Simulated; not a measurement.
# What other settings do to the phonons of SnGe (model cell, started as NiAs type)

Which inputs matter for the phonons of SnGe (model cell, started as NiAs type), and which break the run?

Method: DFT PBEsol, scalar-relativistic, plane waves, PAW; PAW set soft_1.

The structure was built from a prototype and need not be the compound's stable phase.

## (1) Set-up

Symmetry: P6_3/mmc, No. 194, hexagonal system. The conventional cell has a = 4.115 Å, b = 4.115 Å, c = 6.530 Å, α = 90.00°, β = 90.00°, γ = 120.00°. Nearest to Ge lie 6 Sn at 2.88 Å. Nearest to Sn lie 6 Ge at 2.88 Å. Farther neighbours are not listed.

## (2) Linear response at the zone centre

The cell comes from relaxations at this level that are not shown. The zone centre comes first: it holds the modes that light can see, as far as symmetry allows. No field response is asked, since the mesh shows no gap.

Input file input.yaml:

```yaml
crystal:
  lattice:
    - [4.114802511, 0.0, 0.0]
    - [-2.0574012555, 3.5635235061, 0.0]
    - [0.0, 0.0, 6.5301797551]
  atoms:
    - { symbol: Ge, position: [0.0, 0.0, 0.0] }
    - { symbol: Ge, position: [0.0, 0.0, 0.5] }
    - { symbol: Sn, position: [0.3333333333, 0.6666666667, 0.25] }
    - { symbol: Sn, position: [0.6666666667, 0.3333333333, 0.75] }
kpoints:
  mp_grid: { grid: [12, 12, 8] }
hamiltonian:
  xc: pbesol
  pseudopotentials: { kind: paw, paw: { folder: soft_1 }, xc_functional: pbe }
scf:
  occupations: { method: methfessel_paxton, width: 0.2 }
output:
  eigenvalues: true
phonons:
  method: dfpt
```

Launch:

```bash
$ dft run input.yaml --threads 4 --pin off --max-ram 10240MiB --backend cpu --events-out ev --progress --plain --runs-dir out
```

Numbers of over 12 decimals in the logs are rounded to 6 here.

Log:

```text
Engine: dft, x86_64-unknown-linux-gnu
Pseudopotentials: kind: paw
Pseudopotential: Ge, paw, valence charge 14, recommended cutoff 420 eV (normal), soft_1/Ge.paw
Pseudopotential: Sn, paw, valence charge 14, recommended cutoff 420 eV (normal), soft_1/Sn.paw
Functional definition: PBEsol
  exchange = pbesol_x
  correlation = pbesol_c
Crystal: 4 atoms, lattice volume = 95.753 Å³
Basis set: ecut = 420 eV, 1833 PW (Γ), exchange–correlation on 60×60×96 points (8 copies of the dense FFT grid, shifted against one another)
Bands: 34, of which v1, the nominal top of the filled ones, is band 28 counted from 1 (27 counted from 0)
Symmetry: 24 space group operations
k-points: 320 of 1152 (irreducible under 2 space group operations, time reversal used)
Non-local potential: Ge, projectors of the file, l = 0: 2, l = 1: 2, l = 2: 3, l = 3: 1
Non-local potential: Sn, projectors of the file, l = 0: 2, l = 1: 2, l = 2: 2, l = 3: 1
PAW form: soft (Blöchl's): semilocal exchange-correlation on the pseudo side does not see the compensation charge
PAW frozen core: Ge, regenerated for the run's functional, and the local potential with it (the file was generated under x = pbe(κ = 0.804, μ = 0.219515), c = pbe(β = 0.066725))
PAW frozen core: Sn, regenerated for the run's functional, and the local potential with it (the file was generated under x = pbe(κ = 0.804, μ = 0.219515), c = pbe(β = 0.066725))
PAW one-centre angular grid: Ge, 590 points (default); XC on 64 Gauss nodes
PAW one-centre angular grid: Sn, 590 points (default); XC on 64 Gauss nodes
Initial density: superposition of atomic densities (chi_scale 0.1, normalization cell, long waves kept (reshape's long-wave potential 0.00 eV rms))
Initial wavefunctions: pseudopotential atomic-orbital guess
Functional: x = pbesol(κ = 0.804, μ = 0.123457), c = pbesol(β = 0.046)
SCF iter   1: F=—  HF=-20406.204856 eV  |F-HF|=—  |Δ(HF+E_count)|=         —  Δρ=1.70e-2  dr2=3.27e-1  ethr=3.10e-3  ⟨swp⟩=6.3  Hψ=43353  notcnv=0
preconditioner: auto → Kerker (q_TF=auto, 2.495 Å⁻¹)  [metal: Δε(μ)=0.027 eV  Ē_g=20.458 eV  σ=0.200 eV  W_gap=0.11  n_scr=22 (ndim 8)  ℏωp=28.4 eV  f_vac=0.000  D(μ)=1.71/eV (n_scr^D=8)]
SCF iter   2: F=—  HF=-20406.153780 eV  |F-HF|=—  |Δ(HF+E_count)|=   5.11e-2  S|Δr|=    0.00e0  Δρ=1.12e-2  dr2=1.47e-1  ethr=5.85e-4  ⟨swp⟩=1.0  Hψ=13440  notcnv=0
SCF iter   3: F=—  HF=-20406.127345 eV  |F-HF|=—  |Δ(HF+E_count)|=   2.64e-2  S|Δr|=    0.00e0  Δρ=2.05e-3  dr2=6.48e-3  ethr=2.62e-4  ⟨swp⟩=2.2  Hψ=13621  notcnv=0
SCF iter   4: F=—  HF=-20406.125922 eV  |F-HF|=—  |Δ(HF+E_count)|=   1.42e-3  S|Δr|=    0.00e0  Δρ=1.14e-3  dr2=1.83e-3  ethr=1.16e-5  ⟨swp⟩=2.1  Hψ=16718  notcnv=0
SCF iter   5: F=—  HF=-20406.125754 eV  |F-HF|=—  |Δ(HF+E_count)|=   1.68e-4  S|Δr|=    0.00e0  Δρ=5.52e-4  dr2=4.87e-4  ethr=3.27e-6  ⟨swp⟩=2.0  Hψ=19407  notcnv=0
SCF iter   6: F=—  HF=-20406.125830 eV  |F-HF|=—  |Δ(HF+E_count)|=   7.66e-5  S|Δr|=    0.00e0  Δρ=1.14e-4  dr2=1.53e-5  ethr=8.70e-7  ⟨swp⟩=2.0  Hψ=13085  notcnv=0
SCF iter   7: F=—  HF=-20406.125830 eV  |F-HF|=—  |Δ(HF+E_count)|=   2.79e-7  S|Δr|=    0.00e0  Δρ=2.29e-5  dr2=3.66e-7  ethr=2.74e-8  ⟨swp⟩=2.0  Hψ=19478  notcnv=0
SCF iter   8: F=—  HF=-20406.125832 eV  |F-HF|=—  |Δ(HF+E_count)|=   1.55e-6  S|Δr|=    0.00e0  Δρ=8.31e-6  dr2=7.26e-8  ethr=6.54e-10  ⟨swp⟩=2.0  Hψ=19715  notcnv=0  defer=111
SCF iter   9: F=—  HF=-20406.125831 eV  |F-HF|=—  |Δ(HF+E_count)|=   3.08e-8  S|Δr|=    0.00e0  Δρ=1.35e-6  dr2=1.96e-9  ethr=1.30e-10  ⟨swp⟩=2.0  Hψ=16343  notcnv=0  defer=111
SCF iter  10: F=—  HF=-20406.125831 eV  |F-HF|=—  |Δ(HF+E_count)|=  2.95e-10  S|Δr|=    0.00e0  Δρ=2.48e-7  dr2=6.33e-11  ethr=3.50e-12  ⟨swp⟩=2.0  Hψ=19664  notcnv=0  defer=111
SCF iter  11: F=-20406.125831 eV  HF=-20406.125831 eV  |F-HF|=3.64e-12  |Δ(HF+E_count)|=  3.64e-11  S|Δr|=    0.00e0  Δρ=4.37e-8  dr2=2.25e-12  ethr=1.00e-12  ⟨swp⟩=10.3  Hψ=57851  notcnv=0
SCF 1 converged in 11 iterations: F = -20406.125831 eV  dr2 = 2.25e-12
  greatest PAW one-centre occupation: 0.998 electrons in one spin orbital (limit 2), on the Ge atom at site 1 (counted from 0), in its partial waves of l = 2
DFPT response loops at Γ: preconditioner auto → Kerker (q_TF=auto, 2.495 Å⁻¹) (partly filled bands, converged f_vac=0.001); β = 1.00, the filter's whole step (`scf.mixing.beta` (0.50) is not read by the response loops under this deck's `scf.mixing.preconditioner`; to damp them name `kerker` or `kerker_dos`, under which they read `scf.mixing.beta`, and type it under 1.00, their step now; both keys bind the ground state too); Broyden in place of MSR1
SCF converged after 11 iterations
Stability not checked: this state was not tested for a lower state beside it, because cold or Methfessel-Paxton smearing, or corrected tetrahedra, fill the levels in a way that the test cannot read (fill_not_monotonic; see scf.lower_state_search)
Free energy (F): -20406.125831 eV
Harris-Foulkes:  -20406.125831 eV  (|F-HF|=3.64e-12)
Internal energy: -20406.127005 eV  (E = F + TS)
E sigma→0 (E₀):  -20406.126125 eV
Entropy (-TS):   0.001173 eV (0.293 meV/atom)
Fermi energy:    10.155927 eV
--- Per-component energies (eV) ---
  E_band       = -430.084238
  E_kinetic    = 520.692830
  E_local      = -6255.185474  (includes V_loc(G=0)·N_el)
  E_nonlocal   = 726.842887
  E_hartree    = 3043.566005
  E_xc         = -392.853185
  E_vxc        = -292.417393  (∫ρ·V_xc dr)
  E_paw        = -12529.132203  (= ΣΔE_a)
  E_vpaw       = -1217.149753  (= ΣTr[D̂ρ^β])
  E_aug_tail   = 0.000620  (compensation charges beyond the density's cutoff)
  E_ewald      = -5522.464039
  E_core_change = 2.405555  (= ΣΔE_core)
  E_smearing   = 0.001173  (= −TS)
  E_closure    = 0.000000  (closes the sum)
  Σ components = -20406.125831   (vs F -20406.125831, Δ=0.00e0)
--- Band table (eV; the first three rows and the last of 320) ---
  k-point 0: bands = [... 24 lower, 9.4854, 9.4854, 11.1797, 11.4348, 11.4348, 11.9075, 11.9075, 12.2103, ... 2 higher]
  k-point 1: bands = [... 24 lower, 9.5289, 9.5289, 10.9428, 11.2182, 11.2182, 11.9525, 12.1079, 12.1079, ... 2 higher]
  k-point 2: bands = [... 24 lower, 9.6577, 9.6577, 10.6295, 10.8551, 10.8551, 11.5102, 12.4459, 12.4459, ... 2 higher]
  k-point 319: bands = [... 24 lower, 6.3232, 6.3232, 8.7008, 8.7008, 11.5469, 11.5469, 12.8096, 12.8096, ... 2 higher]
--- Phonons (Γ-DFPT): 4 representative perturbations + reference, on 320 of 1152 k-points (Σ response iterations 12) ---
  k mesh reduced under 2 symmetry operations, with k and −k counted as one. Each operation leaves every solved perturbation unchanged. A smaller set is not used because it would not reduce the number of displacements times k-points to solve
  ASR residual: 9.153e-5 → 0.000e0 eV/Å²; symmetrization residual: 1.088e-4 eV/Å²
  ASR residual per site (eV/Å²): 9.15e-5 9.15e-5 3.29e-5 3.29e-5
  Γ frequencies (cm⁻¹): 0.00 0.00 0.00 87.81 87.81 100.12 100.12 103.19 115.11 137.55 146.76 146.76
  non-analytic LO–TO correction: not included (Born effective charges unavailable; polar crystals: no LO–TO splitting at Γ)
```

Run time: 1.8 min. Hardware: 4 threads of AMD EPYC 7R13 (Zen 3), shared host; peak memory 3.3 GiB; 6.8 min of CPU time.

The column dr2 measures how far the density is from self-consistency, as an energy; F and HF (Harris–Foulkes) agree once it is small.

This step gave:

| Quantity | Value |
| --- | --- |
| volume per atom | 23.94 Å³ |
| gap on the k-mesh | 0 eV |
| sum-rule residual before enforcement | 9.15e-5 eV/Å² |
| point group | 6/mmm |
| highest optical mode at the zone centre (no LO-TO term) | 146.8 cm⁻¹ |
| lowest optical zone-centre mode | 87.81 cm⁻¹ |

Patterns of degenerate modes are one choice out of their space. The modes at Γ (shares of kinetic energy by element, %):

```csv
mode,frequency (cm⁻¹),symmetry,Ge %,Sn %
1,0.0,acoustic,38,62
2,0.0,acoustic,38,62
3,0.0,acoustic,38,62
4,87.8,E2u,100,0
5,87.8,E2u,100,0
6,100.1,E2g,0,100
7,100.1,E2g,0,100
8,103.2,A2u,62,38
9,115.1,B1g,0,100
10,137.6,B2u,100,0
11,146.8,E1u,62,38
12,146.8,E1u,62,38
```

Displacements in mode 5 (87.8 cm⁻¹), the largest set to 1:
```
Ge1  1.00  0.75  0.00
Ge2 -1.00 -0.75  0.00
Sn3  0.00  0.00  0.00
Sn4  0.00  0.00  0.00
```

Displacements in mode 12 (146.8 cm⁻¹), the largest set to 1:
```
Ge1  1.00  0.00  0.00
Ge2  1.00  0.00  0.00
Sn3 -0.61  0.00  0.00
Sn4 -0.61  0.00  0.00
```

Before it was imposed, the acoustic sum rule was missed by 9.2e-5 eV/Å². Small misses are needed for a sound result but don't prove that mesh and cutoff are converged. The lowest optical mode is real, 87.8 cm⁻¹.

## (3) Phonons on a q mesh

Stability and thermal properties need the whole zone. Linear response on a 3×3×2 q mesh gives force constants as far as a supercell of that size would.

Edit input.yaml of step 2 so:

```diff
@@ -21 +21,9 @@
   method: dfpt
+  qmesh: [3, 3, 2]
+  temperatures: { t_max: 1000, t_step: 50 }
+  qpath:
+    path:
+      - [[0.0, 0.0, 0.0], [0.5, 0.0, 0.0], [0.33333333, 0.33333333, 0.0], [0.0, 0.0, 0.0], [0.0, 0.0, 0.5], [0.5, 0.0, 0.5], [0.33333333, 0.33333333, 0.5], [0.0, 0.0, 0.5]]
+      - [[0.5, 0.0, 0.5], [0.5, 0.0, 0.0]]
+      - [[0.33333333, 0.33333333, 0.5], [0.33333333, 0.33333333, 0.0]]
+    npoints: 10
```

Log:

```text
Warning: phonons: the dynamical matrix that this run interpolates holds no multipole term above the dipole-dipole one, and a site of this crystal is no centre of inversion, so its interpolated transverse optical and acoustic branches and sound speeds can stay off near Gamma, and the density of states and the thermodynamics with them. What a run solves at a wave vector of phonons.qpoints, Gamma apart, where the deck admits one, is free of this, and under fd what a larger phonons.supercell samples
[...]
Crystal: 4 atoms, lattice volume = 95.753 Å³
Basis set: ecut = 420 eV, 1833 PW (Γ), exchange–correlation on 60×60×96 points (8 copies of the dense FFT grid, shifted against one another)
Bands: 34, of which v1, the nominal top of the filled ones, is band 28 counted from 1 (27 counted from 0)
Symmetry: 24 space group operations
k-points: 95 of 1152
[...]
SCF iter   1: F=—  HF=-20406.204871 eV  |F-HF|=—  |Δ(HF+E_count)|=         —  Δρ=1.70e-2  dr2=3.27e-1  ethr=3.10e-3  ⟨swp⟩=6.2  Hψ=12832  notcnv=0  defer=1
[...]
SCF iter  11: F=-20406.125831 eV  HF=-20406.125831 eV  |F-HF|=0.00e0  |Δ(HF+E_count)|=  2.91e-11  S|Δr|=    0.00e0  Δρ=4.37e-8  dr2=2.26e-12  ethr=1.00e-12  ⟨swp⟩=10.2  Hψ=17023  notcnv=0
SCF 1 converged in 11 iterations: F = -20406.125831 eV  dr2 = 2.26e-12
[...]
iter 1 solved again at ethr=2.97e-7 eV; its pass at ethr=3.10e-3 eV (dr2=1.66e-4 eV) is discarded
SCF iter   1: F=—  HF=-20406.125834 eV  |F-HF|=—  |Δ(HF+E_count)|=         —  Δρ=2.02e-6  dr2=3.06e-9  ethr=2.97e-7  ⟨swp⟩=3.0  Hψ=20326  notcnv=0
eigensolver tolerance schedule: the retry pair's looser diagonalisation over-reported the residual by 54328.51 of it (diagonalisation noise at an unbounded share of the residual, at the tolerance the schedule requests for it); recorded, not acted on — ethr = c·dr2/N_el stays at c = 1.0e-1
[...]
SCF iter   2: F=—  HF=-20406.125831 eV  |F-HF|=—  |Δ(HF+E_count)|=   2.29e-6  S|Δr|=    0.00e0  Δρ=1.16e-6  dr2=8.46e-10  ethr=5.46e-12  ⟨swp⟩=4.0  Hψ=9120  notcnv=0
[...]
SCF iter   8: F=-20406.125831 eV  HF=-20406.125831 eV  |F-HF|=3.64e-12  |Δ(HF+E_count)|=  1.09e-11  S|Δr|=    0.00e0  Δρ=4.64e-8  dr2=1.49e-12  ethr=1.00e-12  ⟨swp⟩=2.9  Hψ=6449  notcnv=0
SCF 2 converged in 8 iterations: F = -20406.125831 eV  dr2 = 1.49e-12
[...]
phonons: the bands overlap, so this run is a metal and interpolates without the dipole-dipole term. If the crystal is really an insulator or semiconductor, its LO-TO splitting is missing
NSCF: frozen V_eff on 95 k-points
[...]
DFPT response loops at q = (0, 0, 0) (fractional): preconditioner auto → Kerker (q_TF=auto, 2.495 Å⁻¹) (partly filled bands, converged f_vac=0.001); β = 1.00, the filter's whole step (`scf.mixing.beta` (0.50) is not read by the response loops under this deck's `scf.mixing.preconditioner`; to damp them name `kerker` or `kerker_dos`, under which they read `scf.mixing.beta`, and type it under 1.00, their step now; both keys bind the ground state too); Broyden in place of MSR1
[...]
SCF converged after 11 iterations
[...]
Free energy (F): -20406.125831 eV
[...]
Internal energy: -20406.127005 eV  (E = F + TS)
E sigma→0 (E₀):  -20406.126125 eV
Entropy (-TS):   0.001173 eV (0.293 meV/atom)
Fermi energy:    10.155927 eV
[...]
--- Band table (eV; the first three rows and the last of 95) ---
  k-point 0: bands = [... 24 lower, 9.4854, 9.4854, 11.1797, 11.4348, 11.4348, 11.9075, 11.9075, 12.2103, ... 2 higher]
  k-point 1: bands = [... 24 lower, 9.5289, 9.5289, 10.9428, 11.2182, 11.2182, 11.9525, 12.1079, 12.1079, ... 2 higher]
  k-point 2: bands = [... 24 lower, 9.6577, 9.6577, 10.6295, 10.8551, 10.8551, 11.5102, 12.4459, 12.4459, ... 2 higher]
  k-point 94: bands = [... 24 lower, 5.6901, 5.6901, 9.2032, 9.2032, 11.4275, 11.4275, 12.1489, 12.1489, ... 2 higher]
--- Phonons (Γ-DFPT): 4 representative perturbations + reference (Σ response iterations 13) ---
  ASR residual: 4.806e-5 → 0.000e0 eV/Å²; symmetrization residual: 6.948e-6 eV/Å²
  ASR residual per site (eV/Å²): 4.04e-5 4.04e-5 4.81e-5 4.81e-5
[...]
--- Phonons (arbitrary-q DFPT): 6 irreducible q on the 3×3×2 mesh ---
  q = [0.0000, 0.0000, 0.0000] (star 1, of the zone-centre solve; hermiticity 3.50e-6, symmetrization 1.25e-11): -0.00 -0.00 0.00 87.81 87.81 100.12 100.12 103.19 115.11 137.55 146.76 146.76
  q = [0.0000, 0.0000, -0.5000] (star 1, 4 solved perturbations in 761 linear systems a pass and spin channel, the states on 320 of 1152 k-point pairs; hermiticity 3.86e-6, symmetrization 7.07e-11): 48.91 48.91 48.91 48.91 82.96 82.96 94.66 94.66 121.84 121.84 121.84 121.84
[...]
sum rule: each row above includes the acoustic sum rule's correction from the zone centre's row sums; it moved no ω² by more than (0.39 cm⁻¹)²
  mesh force constants: q→R imaginary residual 1.31e-16; ASR residual 4.806e-5 → 0.000e0 eV/Å²; symmetrization residual 4.885e-15 eV/Å²
  interpolated dispersion: 93 rows × 12 modes
  density of states and harmonic sums: on the 18×18×10 q-mesh, interpolated from the force constants of a 3×3×2 supercell (no non-analytic term)
  largest difference from the sums on the solved wave vectors: F 4.57e-2 eV, S 6.00e-5 and C_V 1.43e-5 eV/K
  zero-point energy: 0.071461 eV/cell   skipped modes (ω ≤ 0): 3   left out of the sums: 7.72e-5 of the cell's modes: C_V's classical limit lies that fraction below 3 k_B per atom; for a crystal, a wire or a layer, F and S can be off by more, and a phonons.interpolated_qmesh denser along its periods is the remedy for the sampling
```

Wall time 14 min (4 threads); peak memory 4.7 GiB.

Numbers from this step:

| Item | Value |
| --- | --- |
| sum-rule residual before enforcement | 4.81e-5 eV/Å² |
| lowest frequency on the path | 0 cm⁻¹ |
| highest frequency on the path or at a solved wavevector | 159.0 cm⁻¹ |
| mean frequency | 96.1 cm⁻¹ |
| Debye temperature (second moment) | 194 K |
| logarithmic mean frequency | 85 cm⁻¹ |
| lowest mode on the q mesh (acoustic modes at Γ apart) | 24.71 cm⁻¹ |
| zero-point energy per atom | 17.87 meV |
| heat capacity at 300 K | 24.43 J/(mol atoms K) |
| vibrational entropy at 300 K | 47.59 J/(mol atoms K) |

Frequencies (cm⁻¹) solved at each irreducible wavevector; negative means imaginary. Frequencies by wavevector, by row:

```csv
q in reciprocal lattice units,star,mode 1,mode 2,mode 3,mode 4,mode 10,mode 11,mode 12
0 0 0,1,0,0,0,87.8,137.6,146.8,146.8
0 0 -0.5,1,48.9,48.9,48.9,48.9,121.8,121.8,121.8
0 0.3333 0,6,26.4,40.1,54.6,71.2,141.4,154.1,156
0 0.3333 -0.5,6,29.5,29.5,59.9,59.9,135,147.2,147.2
0.3333 0.3333 0,2,24.7,61.1,61.1,69.4,139.1,139.1,159
0.3333 0.3333 -0.5,2,41.6,41.6,44.1,44.1,137.4,155.1,155.1
```

Symmetry leaves 6 wavevectors to solve. The lowest mode among them, the acoustic zeros apart, lies at q = (0.333, 0.333, 0) and is real, 24.7 cm⁻¹.

(Continued in part 2 of 2.)

[Logs are printed without paths, hosts, clocks, repeated set-up lines and the standing remarks that a program may print on its own settings, such as how far it seeks lower states.]

[Hosts, paths, dates, database ids (printed as entryN), source tags and the programs' standing remarks are cut or masked in the printed files.]
